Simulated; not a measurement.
# How many bands does the GW gap of SnSe2/SnSe2 (1T bilayer) need?

Wanted: a G0W0 gap for SnSe2/SnSe2 (1T bilayer) that is converged in bands and cutoff, or an estimate of the limit.

Method: G0W0 on PBE, plane waves, PAW; PAW set soft_1.

## 1. Starting point

The cell holds 6 atoms: 2 Sn and 4 Se. Cell: a = 3.824 Å, b = 3.824 Å, c = 43.500 Å, α = 90.0°, β = 90.0°, γ = 120.0°. Regions: layer 1 (SnSe2), 3 atoms (1 Sn and 2 Se); layer 2 (SnSe2), 3 atoms (1 Sn and 2 Se). Vacuum lies along c.

The structure was relaxed with PBE-D3(BJ). The runs that relaxed it are not among those shown. The Coulomb interaction is cut off across the vacuum.

## 2. 328 empty bands, screening to 41 eV

G0W0 replaces the xc potential by the self-energy, built once from these orbitals. Only a window of levels is corrected, while the sums run over the empty bands that the input names. This step takes PAW set soft_1 files.

The input, input.yaml:

```yaml
crystal:
  lattice:
    - [3.8236047219, 0.0, 0.0]
    - [-1.9118023609, 3.3113388232, 0.0]
    - [0.0, 0.0, 43.5]
  atoms:
    - { symbol: Sn, position: [0.0, 0.0, 0.4203222531] }
    - { symbol: Se, position: [0.3333333333, 0.6666666667, 0.4571002177] }
    - { symbol: Se, position: [0.6666666667, 0.3333333333, 0.3835456328] }
    - { symbol: Sn, position: [0.0, 0.0, 0.5796777469] }
    - { symbol: Se, position: [0.6666666667, 0.3333333333, 0.6164543672] }
    - { symbol: Se, position: [0.3333333333, 0.6666666667, 0.5428997823] }
  periodic: [true, true, false]
kpoints:
  mp_grid: { grid: [6, 6, 1] }
hamiltonian:
  xc: pbe
  pseudopotentials: { kind: paw, paw: { folder: soft_1 } }
scf:
  occupations: { method: fixed }
gw:
  n_empty_bands: 328
  ecut_chi: 41
  qp_bands: [v2, c2]
  qp_kpoints: band_edges
  screening: { model: contour_deformation }
```

Command:

```console
> dft run input.yaml --threads 4 --pin off --max-ram 17510MiB --backend cpu --events-out ev --progress --plain --runs-dir out
```

Numbers of over 12 decimals in the logs are rounded to 6 here.

The program printed:

```text
Engine: dft, x86_64-unknown-linux-gnu
Pseudopotentials: kind: paw
Pseudopotential: Sn, paw, valence charge 14, recommended cutoff 420 eV (normal), soft_1/Sn.paw
Pseudopotential: Se, paw, valence charge 16, recommended cutoff 420 eV (normal), soft_1/Se.paw
Functional definition: PBE
  parameter kappa = 0.804
  parameter beta = 0.066725
  exchange = pbe_x(kappa = kappa, mu = beta*pi^2/3)
  correlation = pbe_c(beta = beta)
Crystal: 6 atoms, lattice volume = 550.764 Å³
Basis set: ecut = 420 eV, 10753 PW (Γ)
Bands: 56, of which v1, the nominal top of the filled ones, is band 46 counted from 1 (45 counted from 0)
Symmetry: 12 space group operations
Space group: P-6m2 (ITA 187), of the structure as read, at distance tolerance 8.2e-5 Å
k-points: 7 of 36 (time reversal used)
Non-local potential: Sn, projectors of the file, l = 0: 2, l = 1: 2, l = 2: 2, l = 3: 1
Non-local potential: Se, projectors of the file, l = 0: 2, l = 1: 2, l = 2: 3, l = 3: 1
PAW form: soft (Blöchl's): semilocal exchange-correlation on the pseudo side does not see the compensation charge
PAW one-centre angular grid: Sn, 590 points (default); XC on 64 Gauss nodes
PAW one-centre angular grid: Se, 590 points (default); XC on 64 Gauss nodes
Initial density: superposition of atomic densities (neutral atoms: chi_scale 0, normalization atom)
Initial wavefunctions: pseudopotential atomic-orbital guess
Functional: x = pbe(κ = 0.804, μ = 0.219515), c = pbe(β = 0.066725)
iter 1 solved again at ethr=2.27e-3 eV; its pass at ethr=3.10e-3 eV (dr2=2.08e0 eV) is discarded
SCF iter   1: F=—  HF=-33927.458931 eV  |F-HF|=—  |Δ(HF+E_count)|=         —  Δρ=1.59e-2  dr2=2.08e0  ethr=2.27e-3  ⟨swp⟩=1.9  Hψ=1870  notcnv=0  defer=56
preconditioner: auto → Resta (q_TF=auto, 2.025 Å⁻¹)  ε∞=1.5  [insulator: Δε(μ)=0.952 eV  Ē_g=15.803 eV  n_scr=82 (ndim 8)  ℏωp=11.4 eV  f_vac=0.687  ε∞_Penn≈1.5  vacuum switching on, ρ_ref=1.8e-2 e/Å³]
SCF iter   2: F=—  HF=-33926.935106 eV  |F-HF|=—  |Δ(HF+E_count)|=   5.24e-1  Δρ=6.97e-3  dr2=2.90e-1  ethr=2.26e-3  ⟨swp⟩=3.7  Hψ=666  notcnv=0  defer=56
SCF iter   3: F=—  HF=-33926.901605 eV  |F-HF|=—  |Δ(HF+E_count)|=   3.35e-2  Δρ=3.59e-3  dr2=6.67e-2  ethr=3.15e-4  ⟨swp⟩=3.3  Hψ=622  notcnv=0  defer=56
SCF iter   4: F=—  HF=-33926.900068 eV  |F-HF|=—  |Δ(HF+E_count)|=   1.54e-3  Δρ=1.04e-3  dr2=2.46e-2  ethr=7.25e-5  ⟨swp⟩=3.3  Hψ=537  notcnv=0  defer=56
SCF iter   5: F=—  HF=-33926.904607 eV  |F-HF|=—  |Δ(HF+E_count)|=   4.54e-3  Δρ=9.98e-4  dr2=6.31e-2  ethr=2.67e-5  ⟨swp⟩=3.7  Hψ=561  notcnv=0  defer=56  recentre
SCF iter   6: F=—  HF=-33926.898617 eV  |F-HF|=—  |Δ(HF+E_count)|=   5.99e-3  Δρ=3.76e-4  dr2=2.61e-3  ethr=2.67e-5  ⟨swp⟩=3.1  Hψ=471  notcnv=0  defer=56
SCF iter   7: F=—  HF=-33926.898522 eV  |F-HF|=—  |Δ(HF+E_count)|=   9.52e-5  Δρ=7.26e-5  dr2=7.89e-5  ethr=2.84e-6  ⟨swp⟩=2.4  Hψ=509  notcnv=0  defer=56
SCF iter   8: F=—  HF=-33926.898542 eV  |F-HF|=—  |Δ(HF+E_count)|=   1.95e-5  Δρ=2.66e-5  dr2=2.88e-6  ethr=8.58e-8  ⟨swp⟩=3.3  Hψ=818  notcnv=0  defer=56
SCF iter   9: F=—  HF=-33926.898547 eV  |F-HF|=—  |Δ(HF+E_count)|=   5.25e-6  Δρ=2.79e-5  dr2=4.40e-6  ethr=3.13e-9  ⟨swp⟩=3.1  Hψ=823  notcnv=0  defer=56
SCF iter  10: F=—  HF=-33926.898543 eV  |F-HF|=—  |Δ(HF+E_count)|=   4.39e-6  Δρ=4.07e-6  dr2=9.01e-8  ethr=1.09e-10  ⟨swp⟩=21.9  Hψ=3002  notcnv=0
SCF iter  11: F=-33926.898542 eV  HF=-33926.898542 eV  |F-HF|=9.31e-10  |Δ(HF+E_count)|=   6.31e-8  Δρ=6.62e-7  dr2=2.19e-9  ethr=9.79e-11  ⟨swp⟩=3.1  Hψ=931  notcnv=0
SCF 1 converged in 11 iterations: F = -33926.898542 eV  dr2 = 2.19e-9
  greatest PAW one-centre occupation: 1.000 electrons in one spin orbital (limit 2), on the Se atom at site 4 (counted from 0), in its partial waves of l = 2
NSCF: frozen V_eff on 7 k-points
G₀W₀ screening: q 1/7
[... further progress lines ...]
SCF converged after 11 iterations
Free energy (F): -33926.898542 eV
Harris-Foulkes:  -33926.898542 eV  (|F-HF|=9.31e-10)
Internal energy: -33926.898542 eV  (E = F + TS)
E sigma→0 (E₀):  -33926.898542 eV
Fermi energy:    -5.953541 eV
--- Per-component energies (eV) ---
  E_band       = -2998.149449
  E_kinetic    = 778.887665
  E_local      = -411581.187428  (includes V_loc(G=0)·N_el)
  E_nonlocal   = -1127.318515
  E_hartree    = 205428.778515
  E_xc         = -590.334332
  E_vxc        = -519.863240  (∫ρ·V_xc dr)
  E_paw        = -17263.549089  (= ΣΔE_a)
  E_vpaw       = -1406.225926  (= ΣTr[D̂ρ^β])
  E_aug_tail   = -0.000936  (compensation charges beyond the density's cutoff)
  E_ewald      = 190427.825577
  E_smearing   = -0.000000  (= −TS)
  E_closure    = 0.000000  (closes the sum)
  Σ components = -33926.898542   (vs F -33926.898542, Δ=0.00e0)
--- Band table (eV; the first three rows and the last of 7) ---
  k-point 0: bands = [... 42 lower, -6.0593, -6.0593, -6.0165, -6.0165, -4.5640, -4.0444, -2.8746, -2.8003, ... 6 higher]
  k-point 1: bands = [... 42 lower, -7.0690, -6.6221, -6.0063, -5.9535, -3.8201, -3.6043, -2.1966, -1.9178, ... 6 higher]
  k-point 2: bands = [... 42 lower, -6.9901, -6.4657, -6.2241, -6.1623, -4.7687, -4.5899, -1.9459, -1.5925, ... 6 higher]
  k-point 6: bands = [... 42 lower, -7.1624, -6.9101, -6.8034, -6.5576, -4.3083, -4.0707, -1.0409, -1.0196, ... 6 higher]
  ° read free of the cell's end (the report's vacuum.weakly_bound_levels)
--- G₀W₀: contour deformation, 7 samples at zero and on the imaginary axis and 2 off it, 36 q-points, 328 empty bands' worth ---
  eigenvalues of the whole cell's RPA ε∞ on this k-mesh (on a slab, of 1 + 4πα/V) = 1.2413, 4.1986, 4.1986; static W/v taken at q = 0 is 0.398690
  gw.qp_kpoints: band_edges: 6 of 7 stored k-points solved, in 1 pass; an edge of the gap read off the rows below is read off those points alone
    valence top: of the k-points left out ik 6 came nearest to being solved in a further pass, in band 46 (counted from 1, as in the quasiparticle table): it holds the edge there only if its correction is more favourable than any solved in that band by at least 0.601 eV; those differ by 0.081 eV
    conduction bottom: of the k-points left out ik 6 came nearest to being solved in a further pass, in band 47 (counted from 1, as in the quasiparticle table): it holds the edge there only if its correction is more favourable than any solved in that band by at least 1.009 eV; those differ by 0.187 eV
    ik  band        ε_KS         Σx   Σc(E_QP)       V_xc       Z   E_QP_lin       E_QP  E_QP is
     0    45     -6.0165   -17.5245     1.8685   -15.5444  0.7246    -6.1284    -6.1280  root
     0    46     -6.0165   -17.5245     1.8685   -15.5444  0.7246    -6.1284    -6.1280  root
     0    47     -4.5640   -11.2621    -2.4947   -14.4319  0.7631    -3.8780    -3.8889  root
     0    48     -4.0444   -11.6512    -2.6971   -15.1192  0.7541    -3.2522    -3.2735  root
     1    45     -6.0063   -17.4497     1.9026   -15.4234  0.7245    -6.1305    -6.1300  root
     1    46     -5.9535   -17.5123     1.8881   -15.5091  0.7259    -6.0691    -6.0687  root
     1    47     -3.8201   -11.9005    -2.7521   -15.4458  0.7389    -3.0052    -3.0268  root
     1    48     -3.6043   -11.8143    -2.9066   -15.5369  0.7345    -2.7638    -2.7883  root
     2    45     -6.2241   -17.3411     1.9966   -15.1847  0.7191    -6.3849    -6.3840  root
     2    46     -6.1623   -17.4190     1.9787   -15.2908  0.7209    -6.3125    -6.3118  root
     2    47     -4.7687   -10.6331    -2.6392   -13.9437  0.7502    -4.0844    -4.0973  root
     2    48     -4.5899   -10.7965    -2.7207   -14.2217  0.7474    -3.8695    -3.8854  root
     3    45     -6.3496   -17.3084     2.0501   -15.0841  0.7146    -6.5252    -6.5238  root
     3    46     -6.2846   -17.3916     2.0307   -15.1969  0.7170    -6.4497    -6.4486  root
     3    47     -5.3169   -10.5863    -2.4222   -13.6211  0.7519    -4.6944    -4.7043  root
     3    48     -5.0816   -10.8998    -2.4897   -14.0475  0.7494    -4.4121    -4.4235  root
     4    45     -6.6519   -16.8493     2.2259   -14.3811  0.7109    -6.8969    -6.8942  root
     4    46     -6.2517   -17.2240     2.1267   -14.9068  0.7211    -6.4433    -6.4421  root
     4    47     -3.8736   -11.8097    -2.8244   -15.4335  0.7329    -3.0479    -3.0743  root
     4    48     -3.7077   -11.9281    -2.8980   -15.6455  0.7281    -2.8604    -2.8883  root
     5    45     -6.7111   -16.9165     2.2748   -14.3945  0.7044    -6.9611    -6.9582  root
     5    46     -6.3308   -17.2014     2.1175   -14.8913  0.7184    -6.5248    -6.5234  root
     5    47     -4.4354   -11.2094    -2.6251   -14.5517  0.7421    -3.7016    -3.7182  root
     5    48     -4.2114   -11.5736    -2.7095   -15.0493  0.7367    -3.4234    -3.4451  root
```

Run time: 2.9 min. Hardware: 4 threads of AMD EPYC 9R14 (Zen 4), shared host; peak memory 4.8 GiB.

The column dr2 measures how far the density is from self-consistency, as an energy; F and HF (Harris–Foulkes) agree once it is small.

Numbers from this step:

| Property | Result |
| --- | --- |
| bands summed | 374 |
| plane waves in the screening matrix | 267 |
| q-points in the mesh | 36 |
| G0W0 gap on the mesh | 1.364 eV |
| k of the valence top | 0, 0.1667, 0 |
| k of the conduction bottom | 0, -0.5, 0 |
| starting gap on the mesh | 0.6366 eV |
| Z at the valence top | 0.7259 |
| Z at the conduction bottom | 0.7519 |
| least direct G0W0 gap on the computed points | 1.744 eV |

The gap on the mesh goes from 0.64 eV to 1.36 eV, a correction of +0.73 eV. Between the two edge states, bare exchange in place of the xc potential would open the gap by 5.04 eV, and correlation takes back 4.31 eV.

## 3. 812 empty bands, screening to 75 eV

Bands and screening cutoff are moved together, since each hides the error of the other.

Edit input.yaml of step 2 so:

```diff
@@ -20,5 +20,6 @@
   occupations: { method: fixed }
+  convergence: { dr2_threshold: 1.0e-10 }
 gw:
-  n_empty_bands: 328
-  ecut_chi: 41
+  n_empty_bands: 812
+  ecut_chi: 75.0
   qp_bands: [v2, c2]
```

The program printed:

```text
[...]
Crystal: 6 atoms, lattice volume = 550.764 Å³
Basis set: ecut = 420 eV, 10753 PW (Γ)
Bands: 56, of which v1, the nominal top of the filled ones, is band 46 counted from 1 (45 counted from 0)
Symmetry: 12 space group operations
[...]
k-points: 7 of 36 (time reversal used)
[...]
SCF iter  13: F=-33926.898542 eV  HF=-33926.898542 eV  |F-HF|=2.40e-10  |Δ(HF+E_count)|=  5.09e-11  Δρ=4.67e-8  dr2=1.35e-11  ethr=1.00e-12  ⟨swp⟩=22.9  Hψ=2584  notcnv=0
SCF 1 converged in 13 iterations: F = -33926.898542 eV  dr2 = 1.35e-11
[...]
NSCF: frozen V_eff on 7 k-points
G₀W₀ screening: q 1/7
[... further progress lines ...]
SCF converged after 13 iterations
Free energy (F): -33926.898542 eV
[...]
Internal energy: -33926.898542 eV  (E = F + TS)
E sigma→0 (E₀):  -33926.898542 eV
Fermi energy:    -5.953554 eV
[...]
--- Band table (eV; the first three rows and the last of 7) ---
  k-point 0: bands = [... 42 lower, -6.0593, -6.0593, -6.0165, -6.0165, -4.5641, -4.0444, -2.8747, -2.8003, ... 6 higher]
  k-point 1: bands = [... 42 lower, -7.0690, -6.6221, -6.0063, -5.9536, -3.8201, -3.6043, -2.1966, -1.9179, ... 6 higher]
  k-point 2: bands = [... 42 lower, -6.9901, -6.4657, -6.2241, -6.1623, -4.7687, -4.5899, -1.9459, -1.5925, ... 6 higher]
  k-point 6: bands = [... 42 lower, -7.1624, -6.9101, -6.8034, -6.5577, -4.3083, -4.0707, -1.0409, -1.0196, ... 6 higher]
  ° read free of the cell's end (the report's vacuum.weakly_bound_levels)
[...]
bands read: the sum over 858 bands ends inside a degenerate multiplet in 1 slot, whose members it reads at an even weight; the widest, k=0: bands 858 to 859 (counted from 1) at 1/2 each
[...]
0    45     -6.0165   -17.5245     1.5798   -15.5444  0.7178    -6.4225    -6.4167  root
     0    46     -6.0165   -17.5245     1.5798   -15.5444  0.7178    -6.4225    -6.4167  root
     0    47     -4.5641   -11.2621    -2.7630   -14.4319  0.7591    -4.1542    -4.1572  root
     0    48     -4.0444   -11.6512    -2.9837   -15.1192  0.7499    -3.5534    -3.5602  root
     1    45     -6.0063   -17.4497     1.6118   -15.4234  0.7179    -6.4269    -6.4208  root
     1    46     -5.9536   -17.5123     1.5934   -15.5091  0.7192    -6.3690    -6.3633  root
     1    47     -3.8201   -11.9005    -3.0615   -15.4458  0.7342    -3.3289    -3.3363  root
     1    48     -3.6043   -11.8143    -3.2200   -15.5369  0.7299    -3.0934    -3.1018  root
[...]
5    45     -6.7111   -16.9165     2.0273   -14.3945  0.6992    -7.2178    -7.2058  root
     5    46     -6.3308   -17.2014     1.8445   -14.8913  0.7129    -6.8054    -6.7963  root
     5    47     -4.4354   -11.2094    -2.9146   -14.5517  0.7376    -4.0026    -4.0077  root
     5    48     -4.2114   -11.5736    -3.0099   -15.0494  0.7320    -3.7388    -3.7456  root
```

The job ended after 18 min (4 threads; peak memory 14 GiB).

This step gave:

```
bands summed                                 : 858
plane waves in the screening matrix          : 823
q-points in the mesh                         : 36
G0W0 gap on the mesh                         : 1.399 eV
k of the valence top                         : 0, 0.1667, 0
k of the conduction bottom                   : 0, -0.5, 0
starting gap on the mesh                     : 0.6366 eV
Z at the valence top                         : 0.7192
Z at the conduction bottom                   : 0.7480
least direct G0W0 gap on the computed points : 1.758 eV
```

Against the run with 6×6×1 mesh, 328 empty bands, screening to 41 eV, PAW set soft_1 files, the gap moves by +0.03 eV.

## 4. Side by side

Times are wall times on 4 threads of AMD EPYC 9R14 (Zen 4), shared host, good to a factor of about two.

| mesh | files | frequency | bands summed | cutoff (eV) | start (eV) | G0W0 (eV) | time | host memory (GiB) |
| --- | --- | --- | --- | --- | --- | --- | --- | --- |
| 6×6×1 | PAW set soft_1 | contour deformation | 374 | 41 | 0.637 | 1.364 | 2.9 min | 4.8 |
| 6×6×1 | PAW set soft_1 | contour deformation | 858 | 75 | 0.637 | 1.399 | 18 min | 14 |

How the two edges are built up, in eV (the quasiparticle level is the starting level plus Σx plus Σc less Vxc):

| run | edge | start | Σx | Σc | Vxc | Z | QP |
| --- | --- | --- | --- | --- | --- | --- | --- |
| 374 bands | valence top | -5.95 | -17.51 | 1.89 | -15.51 | 0.73 | -6.07 |
| 374 bands | conduction bottom | -5.32 | -10.59 | -2.42 | -13.62 | 0.75 | -4.70 |
| 858 bands | valence top | -5.95 | -17.51 | 1.59 | -15.51 | 0.72 | -6.36 |
| 858 bands | conduction bottom | -5.32 | -10.59 | -2.68 | -13.62 | 0.75 | -4.96 |

## 5. Summary of results

| Item | Value |
| --- | --- |
| 374 bands, 41 eV | 1.364 eV |
| 858 bands, 75 eV | 1.399 eV |
| estimated limit in bands and cutoff | 1.42 eV |
| mesh and start | 6×6×1, PBE |

What this shows: A line in one over the bands through the two rungs gives 1.42 eV, +0.03 eV from the top rung; with two points alone it is an unchecked estimate. The rungs stand 0.06 eV (374 bands) and 0.03 eV (858 bands) from it. From 374 to 858 bands the gap moves by +0.03 eV while the time grows 6.2-fold. Σc changes by −0.29 eV at the valence top and −0.26 eV at the conduction bottom, so the levels themselves move more than the gap between them. The mesh in the plane is coarse for a sheet; gap and any exciton binding can still move on denser ones. The many-body steps are scalar-relativistic: spin-orbit coupling is not in them.

[Paths, hosts, dates, memory and timing lines, banners, echoed tables and standing remarks are left out of the program output.]

[Logs are printed without paths, hosts, clocks, repeated set-up lines and the standing remarks that a program may print on its own settings, such as how far it seeks lower states.]

[Runs of the session that timed out or met a known fault of the program may be left out.]

[Cells called generated may have been cut or substituted from an entry of the Crystallography Open Database or the Materials Project.]

[Hosts, paths, dates, database ids (printed as entryN), source tags and the programs' standing remarks are cut or masked in the printed files.]
